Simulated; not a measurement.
# 5-layer 1T-CdF2 (AA) in a perpendicular field, part 3 of 4

Wanted: the out-of-plane response of the 5-layer 1T-CdF2 (AA). A positive field points along +c.

Plane-wave DFT, PBE-D3(BJ), built-in PAW.

So far. Step 8 (Atoms held, field 0.3 V/Å): The dipole is 0.211 e·Å, and the gap 1.441 eV.

## 9. Response, atoms held

This step: plane-wave DFT, PBE-D3(BJ), built-in PAW; response to a field along the normal, atoms held.

The dipoles give the slope, and the difference of two potentials shows where the field is screened.

This step gave:

* equivalent conductor thickness p/(ε₀AE): 11.76 Å
* distance between the outer atoms: 18.96 Å

Table of dipole of the cell by applied field:

```tsv
applied field (V/Å)	dipole of the cell (e·Å)
-0.050	-0.0352
0.000	0
0.050	0.0352
0.100	0.0704
0.200	0.141
0.300	0.211
```

Local field over the applied field, running mean. From the potentials at -0.05 and 0.05 V/Å; running mean over 2.5 Å. Local field over applied field against z:

```tsv
z (Å)	local field over applied field
5	1.000
6	0.996
7	0.949
8	0.753
9	0.470
10	0.320
11	0.440
12	0.566
13	0.485
14	0.327
15	0.392
16	0.547
17	0.518
18	0.348
19	0.354
20	0.523
21	0.543
22	0.384
23	0.330
24	0.492
25	0.564
26	0.432
27	0.321
28	0.482
29	0.765
30	0.954
31	0.996
32	1.000
```

The induced electron density oscillates, so the rows of the table below give means over windows of 1 Å about each position, cut where the curve ends. Its first 14 maxima inside the range that stand out by 2 % of the span (Å: e/Å³ per V/Å): 8.4: 0.00300, 9.2: 0.00250, 11.1: -0.00119, 12.7: 0.00241, 13.5: 0.00239, 15.4: -0.00110, 17.0: 0.00234, 17.7: 0.00223, 19.7: -0.00116, 21.1: 0.00237, 21.9: 0.00238, 23.8: -0.00116, 25.4: 0.00240, 26.2: 0.00237. Its first 14 minima: 8.9: 0.00128, 10.8: -0.00237, 11.5: -0.00240, 13.2: 0.00116, 15.1: -0.00238, 15.8: -0.00237, 17.3: 0.00116, 19.2: -0.00223, 20.0: -0.00234, 21.6: 0.00110, 23.5: -0.00239, 24.2: -0.00241, 25.9: 0.00119, 27.8: -0.00250.

Electrons, planar mean, per unit field. Induced electron density against z; means over each step:

z (Å), induced electron density (e/Å³ per V/Å) and a bar from the least value:
```
        5    0.00000 ###############
        6    0.00002 ###############
        7    0.00028 #################
        8    0.00194 ##############################
        9    0.00188 ##############################
       10    0.00000 ###############
       11   -0.00172 ##
       12   -0.00054 ###########
       13    0.00188 ##############################
       14    0.00045 ###################
       15   -0.00130 #####
       16   -0.00132 #####
       17    0.00170 ############################
       18    0.00091 ######################
       19   -0.00099 ########
       20   -0.00165 ##
       21    0.00140 ##########################
       22    0.00124 #########################
       23   -0.00054 ###########
       24   -0.00187 #
       25    0.00072 #####################
       26    0.00164 ############################
       27   -0.00005 ###############
       28   -0.00198 
       29   -0.00184 #
       30   -0.00025 #############
       31   -0.00002 ###############
       32    0.00000 ###############
```

The smaller of the gaps on the path and on the k-mesh, counted as 0 under 0.03 eV; in a wide-gap layer a fall can come from a state in the tilted vacuum. The gap by applied field:

```tsv
applied field (V/Å)	gap (eV)
-0.050	3.05
0.000	3.23
0.050	3.05
0.100	2.77
0.200	2.13
0.300	1.44
```

By hand: between -0.05 and 0.05 V/Å the dipole changes by 0.07041 e·Å, a slope of 0.7041 e·Å²/V. A perfect conductor of thickness t has p = ε₀AEt, so t = 180.95 × 0.7041 / 10.837 = 11.76 Å (e/ε₀ = 180.95 V·Å, A in Å²).

The induced dipole is that of a conductor 11.76 Å thick.

## 10. Field on, atoms free, field 0.1 V/Å

This step: plane-wave DFT, PBE-D3(BJ), built-in PAW.

Now the atoms may follow the field. A weak field makes forces of meV/Å to tens of meV/Å, so the force tolerance is set well below the usual one.

File input.yaml:

```yaml
crystal:
  lattice:
    - [3.5373746231, 0.0, 0.0]
    - [-1.7686873116, 3.0634562863, 0.0]
    - [0.0, 0.0, 36.9556699576]
  atoms:
    - { symbol: F, position: [0.6666666667, 0.3333333333, 0.2435350248] }
    - { symbol: Cd, position: [0.0, 0.0, 0.2706670933] }
    - { symbol: F, position: [0.3333333333, 0.6666666667, 0.2975602816] }
    - { symbol: F, position: [0.6666666667, 0.3333333333, 0.3586371998] }
    - { symbol: Cd, position: [0.0, 0.0, 0.3855396239] }
    - { symbol: F, position: [0.3333333333, 0.6666666667, 0.4124278218] }
    - { symbol: F, position: [0.6666666667, 0.3333333333, 0.4731127068] }
    - { symbol: Cd, position: [0.0, 0.0, 0.5] }
    - { symbol: F, position: [0.3333333333, 0.6666666667, 0.5268872932] }
    - { symbol: F, position: [0.6666666667, 0.3333333333, 0.5875721782] }
    - { symbol: Cd, position: [0.0, 0.0, 0.6144603761] }
    - { symbol: F, position: [0.3333333333, 0.6666666667, 0.6413628002] }
    - { symbol: F, position: [0.6666666667, 0.3333333333, 0.7024397184] }
    - { symbol: Cd, position: [0.0, 0.0, 0.7293329067] }
    - { symbol: F, position: [0.3333333333, 0.6666666667, 0.7564649752] }
kpoints:
  mp_grid: { grid: [12, 12, 1] }
hamiltonian:
  xc: pbe
  dispersion: d3bj
scf:
  occupations: { method: fermi_dirac, width: 0.02585 }
  convergence: { dr2_threshold: 1.0e-10 }
efield:
  axis: 3
  dipole_correction: true
  ramp_position: 0.9532
  ramp_width: 0.0936
  amplitude: 0.1
relax:
  f_tol: 0.001
  max_steps: 60
output:
  write_potential: true
  write_density: true
  volumetric_format: npy
```

Started as:

```sh
$ dft run input.yaml --threads 4 --pin off --max-ram 12288MiB --backend cpu --events-out ev --progress --plain --runs-dir out
```

Numbers of over 12 decimals in the logs are rounded to 6 here.

What it wrote:

```text
[...]
Crystal: 15 atoms, lattice volume = 400.474 Å³
Basis set: ecut = 420 eV, 7749 PW (Γ), exchange–correlation on 48×48×500 points (8 copies of the dense FFT grid, shifted against one another)
Bands: 102, of which v1, the nominal top of the filled ones, is band 85 counted from 1 (84 counted from 0)
Symmetry: 6 space group operations
k-points: 19 of 144 (time reversal used)
[...]
SCF iter   1: F=—  HF=-49370.788163 eV  |F-HF|=—  |Δ(HF+E_count)|=         —  Δρ=8.59e-2  dr2=2.97e1  ethr=3.10e-3  p=0.120 e·Å  D=5.44e-2 V/Å  ΔV_dip=-2.01 eV  dr2_dipole=3.02e-3  V_vac-E_F(+/−)=8.29/7.01 eV  ⟨swp⟩=6.2  Hψ=6981  notcnv=0  defer=21
[...]
SCF iter  13: F=-49361.599747 eV  HF=-49361.599747 eV  |F-HF|=7.28e-11  |Δ(HF+E_count)|=  4.37e-11  Δρ=1.22e-7  dr2=4.04e-11  ethr=1.00e-12  p=0.070 e·Å  D=3.18e-2 V/Å  ΔV_dip=-1.18 eV  dr2_dipole=3.51e-15  V_vac-E_F(+/−)=8.04/5.93 eV  ⟨swp⟩=5.9  Hψ=10225  notcnv=0
SCF 1 converged in 13 iterations: F = -49361.599747 eV  dr2 = 4.04e-11
[...]
relax step   1: F+E_penalty+E_count = -49361.59974734 eV  Δ(F+E_penalty+E_count) = +0.000e0 eV  max|allowed force component| = 7.397e-2 eV/Å  Δτ_max = 0.0000 Å  (13 SCF iters, accepted)
[...]
SCF iter  10: F=-49361.601118 eV  HF=-49361.601118 eV  |F-HF|=2.55e-10  |Δ(HF+E_count)|=  2.18e-11  Δρ=4.52e-8  dr2=5.93e-12  ethr=1.00e-12  p=0.096 e·Å  D=4.35e-2 V/Å  ΔV_dip=-1.61 eV  dr2_dipole=4.96e-15  V_vac-E_F(+/−)=7.87/6.19 eV  ⟨swp⟩=6.1  Hψ=8248  notcnv=0
SCF 2 converged in 10 iterations: F = -49361.601118 eV  dr2 = 5.93e-12
relax step   2: F+E_penalty+E_count = -49361.60111777 eV  Δ(F+E_penalty+E_count) = -1.370e-3 eV  max|allowed force component| = 4.456e-3 eV/Å  Δτ_max = 0.0057 Å  (10 SCF iters, accepted)
SCF iter   1: F=—  HF=-49361.601229 eV  |F-HF|=—  |Δ(HF+E_count)|=         —  Δρ=6.57e-5  dr2=1.27e-5  ethr=2.75e-7  p=0.096 e·Å  D=4.35e-2 V/Å  ΔV_dip=-1.61 eV  dr2_dipole=3.58e-6  V_vac-E_F(+/−)=7.86/6.19 eV  ⟨swp⟩=2.6  Hψ=3202  notcnv=0  defer=228
[...]
SCF iter   8: F=-49361.601122 eV  HF=-49361.601122 eV  |F-HF|=3.64e-11  |Δ(HF+E_count)|=  5.09e-11  Δρ=7.29e-8  dr2=2.53e-11  ethr=1.00e-12  p=0.098 e·Å  D=4.42e-2 V/Å  ΔV_dip=-1.63 eV  dr2_dipole=2.09e-13  V_vac-E_F(+/−)=7.85/6.20 eV  ⟨swp⟩=6.1  Hψ=8687  notcnv=0
SCF 3 converged in 8 iterations: F = -49361.601122 eV  dr2 = 2.53e-11
relax step   3: F+E_penalty+E_count = -49361.60112248 eV  Δ(F+E_penalty+E_count) = -4.712e-6 eV  max|allowed force component| = 3.068e-4 eV/Å  Δτ_max = 0.0014 Å  (8 SCF iters, accepted)
[...]
the band table was solved once a step of the walk had ended and its energy, with any forces and stress, was formed, with the checks that follow a solve (10187 applications of the Hamiltonian). They found nothing against the state; the energy, forces and stress were not computed again (output.eigenvalues in the input reference)
[...]
SCF converged after 8 iterations
Free energy (F): -49361.601122 eV
[...]
Internal energy: -49361.601122 eV  (E = F + TS)
E sigma→0 (E₀):  -49361.601122 eV
Fermi energy:    0.352550 eV
Dipole field:    D = 0.044240 V/Å  (p = 0.097910 e·Å, saw-weighted, corrected)
Work function:   not extracted (applied field tilts the vacuum); planar V_es + V_field profile in the machine report
[...]
--- Forces (eV/Å), atoms counted from 1 ---
  atom   1  F      0.00000000    -0.00000000     0.00000474
  atom   2  Cd     0.00000000    -0.00000000    -0.00007529
  atom   3  F     -0.00000000     0.00000000    -0.00019602
  atom   4  F      0.00000000    -0.00000000     0.00016909
  atom   5  Cd    -0.00000000     0.00000000    -0.00001318
  atom   6  F     -0.00000000     0.00000000     0.00013489
  atom   7  F      0.00000000    -0.00000000    -0.00022264
  atom   8  Cd    -0.00000000     0.00000000    -0.00002301
  atom   9  F     -0.00000000     0.00000000     0.00024907
  atom  10  F      0.00000000    -0.00000000    -0.00010175
  atom  11  Cd    -0.00000000     0.00000000    -0.00005054
  atom  12  F     -0.00000000     0.00000000    -0.00016426
  atom  13  F      0.00000000     0.00000000     0.00030669
  atom  14  Cd    -0.00000000     0.00000000     0.00001732
  atom  15  F     -0.00000000     0.00000000    -0.00003647
  max |Σ_I F_I| component: 1.35e-6 eV/Å
--- Band table (eV; the first three rows and the last of 19) ---
  k-point 0: bands = [... 81 lower, -1.3272, -1.3272, -1.2054, -1.2054, 1.8353, 2.1547, 2.5538, 3.0234, ... 13 higher]
  k-point 1: bands = [... 81 lower, -1.4136, -1.3431, -1.3008, -1.2207, 2.0684, 2.3702, 2.7435, 3.1874, ... 13 higher]
  k-point 2: bands = [... 81 lower, -1.4815, -1.4748, -1.3733, -1.2494, 2.6836, 2.9477, 3.2620, 3.6428, ... 13 higher]
  k-point 18: bands = [... 81 lower, -1.5526, -1.5505, -1.3951, -1.3873, 6.1043, 6.2578, 6.3949, 6.5466, ... 13 higher]
--- Relaxed structure (3 steps of the walk, 3 accepted, 0 SCFs on fresh bases) ---
  F+E_penalty+E_count = -49361.60112248 eV   max|allowed force component| = 3.068e-4 eV/Å
  atoms:
    - { symbol: F, position: [0.666667, 0.333333, 0.243436] }
    - { symbol: Cd, position: [0, 0, 0.270778] }
    - { symbol: F, position: [0.333333, 0.666667, 0.297474] }
    - { symbol: F, position: [0.666667, 0.333333, 0.358561] }
    - { symbol: Cd, position: [0, 0, 0.385669] }
    - { symbol: F, position: [0.333333, 0.666667, 0.412356] }
    - { symbol: F, position: [0.666667, 0.333333, 0.473044] }
    - { symbol: Cd, position: [-1.0447863585085809e-19, 0, 0.500135] }
    - { symbol: F, position: [0.333333, 0.666667, 0.526822] }
    - { symbol: F, position: [0.666667, 0.333333, 0.587511] }
    - { symbol: Cd, position: [-1.0946378269888053e-19, 0, 0.614602] }
    - { symbol: F, position: [0.333333, 0.666667, 0.641306] }
    - { symbol: F, position: [0.666667, 0.333333, 0.702391] }
    - { symbol: Cd, position: [-1.2235125478211979e-19, 0, 0.729491] }
    - { symbol: F, position: [0.333333, 0.666667, 0.756424] }
```

The job ended after 86 s (4 threads of Arm Neoverse V1, shared host; peak memory 1.3 GiB).

The steps of the relaxation:

```tsv
step	energy less that of the first step (eV)	largest force component (eV/Å)
1	0.0000	0.0740
2	-0.0014	0.0045
3	-0.0014	0.0003
```

The run keeps the 6 symmetry operations that it works with, so distortions that break them were not tested.

The relaxed structure:

```xyz
15
Lattice="3.5374 0.0000 0.0000 -1.7687 3.0635 0.0000 0.0000 0.0000 36.9557" Properties=species:S:1:pos:R:3
F     1.7687    1.0212    8.9964
Cd    0.0000    0.0000   10.0068
F     0.0000    2.0423   10.9933
F     1.7687    1.0212   13.2509
Cd    0.0000    0.0000   14.2526
F     0.0000    2.0423   15.2389
F     1.7687    1.0212   17.4817
Cd    0.0000    0.0000   18.4828
F     0.0000    2.0423   19.4691
F     1.7687    1.0212   21.7119
Cd    0.0000    0.0000   22.7130
F     0.0000    2.0423   23.6999
F     1.7687    1.0212   25.9573
Cd    0.0000    0.0000   26.9588
F     0.0000    2.0423   27.9541
```

Numbers from this step:

| Item | Value |
| --- | --- |
| gap on the k-mesh | 3.041 eV |
| dipole along the normal | 0.09791 e·Å |

The relaxation took 3 steps and lowered the energy by 0.0014 eV; the largest force on the free atoms ends at 3.1e-4 eV/Å.

The dipole is 0.0979 e·Å, and the gap on the mesh 3.041 eV.

## 11. Field on, atoms free, field -0.1 V/Å

The opposite sign, again from the field-free geometry; the difference of the two cancels what relaxes without a field.

Changes to input.yaml since step 10:

```diff
@@ -34,3 +34,3 @@
   ramp_width: 0.0936
-  amplitude: 0.1
+  amplitude: -0.1
 relax:
```

What it wrote:

```text
[...]
Crystal: 15 atoms, lattice volume = 400.474 Å³
Basis set: ecut = 420 eV, 7749 PW (Γ), exchange–correlation on 48×48×500 points (8 copies of the dense FFT grid, shifted against one another)
Bands: 102, of which v1, the nominal top of the filled ones, is band 85 counted from 1 (84 counted from 0)
Symmetry: 6 space group operations
k-points: 19 of 144 (time reversal used)
[...]
- { symbol: Cd, position: [1.04477265148256e-19, 0, 0.499865] }
    - { symbol: F, position: [0.333333, 0.666667, 0.526956] }
    - { symbol: F, position: [0.666667, 0.333333, 0.587644] }
    - { symbol: Cd, position: [0, 0, 0.614331] }
    - { symbol: F, position: [0.333333, 0.666667, 0.641439] }
    - { symbol: F, position: [0.666667, 0.333333, 0.702526] }
    - { symbol: Cd, position: [0, 0, 0.729222] }
    - { symbol: F, position: [0.333333, 0.666667, 0.756564] }
[key lines of the parts left out:]
SCF converged after 8 iterations
Free energy (F): -49361.601122 eV
Fermi energy:    0.352550 eV
Dipole field:    D = -0.044240 V/Å  (p = -0.097910 e·Å, saw-weighted, corrected)
```

The job ended after 86 s (4 threads; peak memory 1.3 GiB).

Step by step:

```tsv
step	energy less that of the first step (eV)	largest force component (eV/Å)
1	0.0000	0.0740
2	-0.0014	0.0045
3	-0.0014	0.0003
```

Forces are held to the 6 operations that the run works with; a distortion that breaks them can't arise in this run.

Final coordinates:

```xyz
15
Lattice="3.5374 0.0000 0.0000 -1.7687 3.0635 0.0000 0.0000 0.0000 36.9557" Properties=species:S:1:pos:R:3
F     1.7687    1.0212    9.0015
Cd    0.0000    0.0000    9.9968
F     0.0000    2.0423   10.9983
F     1.7687    1.0212   13.2558
Cd    0.0000    0.0000   14.2426
F     0.0000    2.0423   15.2438
F     1.7687    1.0212   17.4866
Cd    0.0000    0.0000   18.4728
F     0.0000    2.0423   19.4740
F     1.7687    1.0212   21.7168
Cd    0.0000    0.0000   22.7030
F     0.0000    2.0423   23.7048
F     1.7687    1.0212   25.9623
Cd    0.0000    0.0000   26.9489
F     0.0000    2.0423   27.9593
```

Numbers from this step:

```
dipole along the normal : -0.09791 e·Å
```

The relaxation took 3 steps and lowered the energy by 0.0014 eV; the largest force on the free atoms ends at 3.1e-4 eV/Å.

The dipole is -0.0979 e·Å, and the gap on the mesh 3.041 eV.

## 12. Response, atoms relaxed

This step: plane-wave DFT, PBE-D3(BJ), built-in PAW; response to a field along the normal, atoms relaxed.

The same analysis on the two relaxed runs holds the ionic part too; their mesh is coarser, so small differences from the held value can come from that.

Numbers from this step:

| Item | Value |
| --- | --- |
| equivalent conductor thickness p/(ε₀AE) | 16.35 Å |

The dipole of the cell by applied field:

```tsv
applied field (V/Å)	dipole of the cell (e·Å)
-0.1000	-0.0979
0.1000	0.0979
```

The local field over applied field oscillates, so the rows of the table below give means over windows of 2.07 Å about each position, cut where the curve ends. Its maxima inside the range that stand out by 2 % of the span (Å: value): 8.0: 0.934, 10.1: 0.0408, 12.1: 0.865, 14.2: 0.0392, 16.4: 0.863, 18.5: 0.0443, 20.5: 0.863, 22.8: 0.0392, 24.8: 0.865, 26.9: 0.0408, 29.0: 0.934. Its minima: 7.4: 0.806, 9.5: -0.160, 10.5: -0.164, 13.7: -0.160, 14.8: -0.167, 17.9: -0.168, 19.1: -0.168, 22.2: -0.167, 23.2: -0.160, 26.5: -0.164, 27.5: -0.160, 29.6: 0.806.

Local field over the applied field, running mean. From the potentials at -0.1 and 0.1 V/Å; running mean over 2.5 Å. Table of local field over applied field by z; means over each step:

```tsv
z (Å)	local field over applied field
5.17	0.999
7.24	0.905
9.31	0.133
11.38	0.352
13.45	0.124
15.52	0.311
17.59	0.157
19.66	0.275
21.73	0.191
23.80	0.239
25.87	0.232
27.94	0.264
30.01	0.921
32.08	0.999
```

The induced electron density oscillates, so the rows of the table below give means over windows of 1 Å about each position, cut where the curve ends. Its maxima inside the range that stand out by 2 % of the span (Å: e/Å³ per V/Å): 8.7: 0.0359, 10.3: 0.174, 12.9: 0.0331, 14.6: 0.175, 17.1: 0.0349, 18.9: 0.170, 21.4: 0.0336, 23.1: 0.175, 25.6: 0.0339, 27.3: 0.174. Its minima: 9.6: -0.174, 11.4: -0.0339, 13.9: -0.175, 15.5: -0.0336, 18.0: -0.170, 19.8: -0.0349, 22.3: -0.175, 24.1: -0.0331, 26.6: -0.174, 28.2: -0.0359.

Electrons, planar mean, per unit field. Table of induced electron density by z; means over each step:

```tsv
z (Å)	induced electron density (e/Å³ per V/Å)
5	1.2e-6
6	2.0e-5
7	3.3e-4
8	0.00770
9	-0.0335
10	-3.4e-4
11	0.0335
12	-0.00415
13	0.00119
14	-0.0714
15	0.0815
16	-0.0127
17	0.0149
18	-0.104
19	0.105
20	-0.0161
21	0.0139
22	-0.0883
23	0.0814
24	-0.00592
25	0.00580
26	-0.0421
27	0.0147
28	0.0253
29	-0.00653
30	-3.0e-4
31	-1.8e-5
32	-1.0e-6
```

The induced dipole is that of a conductor 16.35 Å thick.

[end of part 3 of 4]

[Logs are printed without paths, hosts, clocks, repeated set-up lines and the standing remarks that a program may print on its own settings, such as how far it seeks lower states.]

[Hosts, paths, dates, database ids (printed as entryN), source tags and the programs' standing remarks are cut or masked in the printed files.]

[Maps of the electrostatic potential energy from the program leave out the sawtooth potential of an applied field or a dipole correction, so their vacuum need not be flat; planar profiles and work functions include it.]
